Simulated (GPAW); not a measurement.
# ZnBr2 (1T monolayer): sheet polarisability, part 2 of 2

Wanted: the sheet polarisability of ZnBr2 (1T monolayer), with cost.

GPAW 26.7.0; LDA and many-body steps on it, plane waves.

So far. Step 3 (RPA response): The static value is 1.77. Step 4 (RPA response, local-field cutoff (15×15×1 mesh, 212 …): The static value is 2.03.

### 6. RPA response, scissors (15×15×1 mesh, 212 bands, screening to 50 eV, broadening 0.2 eV)

Level of this step: linear response, RPA, on LDA, plane waves, PAW (GPAW).

The input, run.py:

```python
import json
import numpy as np
from gpaw.mpi import world
from gpaw.response.df import DielectricFunction

df = DielectricFunction('full.gpw',
    ecut=50,
    nbands=212,
    eta=0.2,
    frequencies={'type': 'nonlinear', 'domega0': 0.05, 'omega2': 10.0},
    intraband=False,
    truncation='2D',
    eshift=1.0,
    txt='df.txt')
res = {'optical': {}, 'eels': []}
for d in 'x':
    y0, y = df.get_polarizability(direction=d, xc='RPA', filename=None)
    res['optical'][d] = [y0.real, y0.imag, y.real, y.imag]
res['w'] = df.get_frequencies()
for q_c in []:
    res['eels'].append(df.get_eels_spectrum(q_c=q_c, xc='RPA', filename=None))

if world.rank == 0:
    with open('result.json', 'w') as f:
        json.dump(res, f, default=lambda x: x.tolist())
```

Command:

```bash
> mpirun -n 8 gpaw python run.py
```

Numbers of over 12 decimals in the logs are rounded to 6 here.

The log of the run:

```text
Using integrator: PointIntegrator
NonLinearFrequencyDescriptor(from 0.000 to 84.961 eV, 377 points)
Nonperiodic BCs:  [False False  True]
Using integrator: PointIntegrator
NonLinearFrequencyDescriptor(from 0.000 to 84.961 eV, 377 points)
Nonperiodic BCs:  [False False  True]

Calculating chi0 body with:
    Ground state adapter containing:
    Number of spins: 1
    Number of kpoints: 225
    Number of irreducible kpoints: 27
    Number of completely occupied states: 13
    Number of partially occupied states: 13
    Occupied states memory: 6.998291015625 M / cpu

[...]
Number of spins: 1
    Number of kpoints: 225
    Number of irreducible kpoints: 27
    Number of completely occupied states: 13
    Number of partially occupied states: 13
    Occupied states memory: 6.998291015625 M / cpu

    Linear response parametrization:
    Number of frequency points: 377
    Planewave cutoff: 50.0
    Number of bands: 212
    Number of planewaves: 123
    Broadening (eta): 0.2
Integrating chi0 head and wings.

Symmetries of q_c:
    Direct symmetries (Uq -> q): 12
    Indirect symmetries (TUq -> q): 0
In total 12 allowed symmetries.

  [... matrices ...]
27 groups of equivalent kpoints. 88.0% reduction.

Integral kind: spectral function wings
```

The job ended after 40 s (8 MPI ranks of Intel Xeon Platinum 8375C at 2.90GHz (Ice Lake), shared host; peak memory 4.5 GiB; 4.7 min of CPU time).

This step gave:

| Property | Result |
| --- | --- |
| static polarisability of the sheet (Å) | 1.568 |
| the same without local fields | 1.820 |

The static value is 1.57.

The Im polarisability of the sheet has structure finer than the step of the table below, so its rows give means over 1 eV, whole bins alone (the curve runs from 0 to 39.8 eV). Peaks (eV: height): xx, no local fields 6.6: 4.06, 7.4: 4.25; xx, local fields 6.6: 3.40, 7.4: 3.70.

RPA, broadening 0.2 eV. Table of Im polarisability of the sheet by photon energy; means over each step:

```
photon energy (eV)  xx, no local fields (Å)  xx, local fields (Å)
                 1                   0.0123                0.0104
                 2                   0.0282                0.0239
                 3                   0.0555                0.0472
                 4                    0.133                 0.115
                 5                    0.767                 0.692
                 6                     2.40                  1.93
                 7                     3.80                  3.25
                 8                     3.45                  2.91
                 9                     2.98                  2.43
                10                     2.45                  1.90
                11                     2.16                  1.74
                12                     1.52                  1.35
                13                     1.06                  1.01
                14                    0.836                 0.808
                15                    0.682                 0.653
                16                    0.480                 0.512
                17                    0.389                 0.395
                18                    0.327                 0.319
                19                    0.298                 0.291
                20                    0.235                 0.256
                21                    0.216                 0.231
                22                    0.201                 0.208
                23                    0.178                 0.203
                24                    0.149                 0.197
                25                    0.119                 0.173
                26                    0.100                 0.153
                27                   0.0882                 0.135
                28                   0.0785                 0.125
                29                   0.0659                 0.117
                30                   0.0594                 0.108
                31                   0.0549                0.0966
                32                   0.0530                0.0976
                33                   0.0449                0.0918
                34                   0.0420                0.0847
                35                   0.0390                0.0823
                36                   0.0357                0.0748
                37                   0.0319                0.0687
                38                   0.0282                0.0584
                39                   0.0257                0.0509
```

### 7. RPA response, unknown integration mode (15×15×1 mesh, 212 bands, screening to 30 eV, broadening 0.2 eV)

Edit run.py of step 6 so:

```diff
@@ -6,3 +6,3 @@
 df = DielectricFunction('full.gpw',
-    ecut=50,
+    ecut=30,
     nbands=212,
@@ -12,3 +12,3 @@
     truncation='2D',
-    eshift=1.0,
+    integrationmode='gaussian',
     txt='df.txt')
```

Command:

```bash
> mpirun -n 8 gpaw python run.py
```

The log of the run:

```text

--- the script ended with ---
ValueError: Integration mode "gaussian" not implemented.
```

Run time: 15 s. Hardware: 8 MPI ranks; peak memory 1.4 GiB.

The run stopped with an error after 15 s.

The program's words: ValueError: Integration mode "gaussian" not implemented.

The fault put into this input: unknown integration mode.

### 8. The runs together

Times are wall times on 8 MPI ranks of Intel Xeon Platinum 8375C at 2.90GHz (Ice Lake), shared host, good to a factor of about two.

The polarisability of a sheet is α = (ε − 1) L / 4π, with L the height of the cell, and does not depend on L.

```
                                                                                              run  static polarisability (Å)  without local fields     time
                                                                                     RPA response                       1.77                  2.07  3.5 min
RPA response, local-field cutoff (15×15×1 mesh, 212 bands, screening to 15 eV, broadening 0.2 eV)                       2.03                  2.07     79 s
        RPA response, fewer bands (15×15×1 mesh, 18 bands, screening to 50 eV, broadening 0.2 eV)                       1.54                  1.68     12 s
          RPA response, scissors (15×15×1 mesh, 212 bands, screening to 50 eV, broadening 0.2 eV)                       1.57                  1.82     40 s
```

### 9. Results

```yaml
rpa_response: static polarisability (Å) 1.77
rpa_response_local_field_cutoff_15x15x1_mesh_212_bands_screening_to_15_ev_broadening_0p2_ev: static polarisability (Å) 2.03
rpa_response_fewer_bands_15x15x1_mesh_18_bands_screening_to_50_ev_broadening_0p2_ev: static polarisability (Å) 1.54
rpa_response_scissors_15x15x1_mesh_212_bands_screening_to_50_ev_broadening_0p2_ev: static polarisability (Å) 1.57
```

**Reading.** In the optical limit the electronic static polarisability (Å) is 1.77, against 2.07 without local fields. RPA response, local-field cutoff (15×15×1 mesh, 212 bands, screening to 15 eV, broadening 0.2 eV): static polarisability (Å) = 2.03. RPA response, fewer bands (15×15×1 mesh, 18 bands, screening to 50 eV, broadening 0.2 eV): static polarisability (Å) = 1.54. RPA response, scissors (15×15×1 mesh, 212 bands, screening to 50 eV, broadening 0.2 eV): static polarisability (Å) = 1.57. ε(0) converges slowly with a Γ-centred mesh, and this one is not shown settled. Unless a shift is named, the levels are those of the density functional, and only a kernel with a long-range part can bind an exciton.

[Paths, hosts, dates, memory and timing lines, banners, echoed tables and standing remarks are left out of the program output.]

[Logs are printed without paths, hosts, clocks, repeated set-up lines and the standing remarks that a program may print on its own settings, such as how far it seeks lower states.]

[Runs of the session that timed out or met a known fault of the program may be left out.]

[Hosts, paths, dates, database ids (printed as entryN), source tags and the programs' standing remarks are cut or masked in the printed files.]
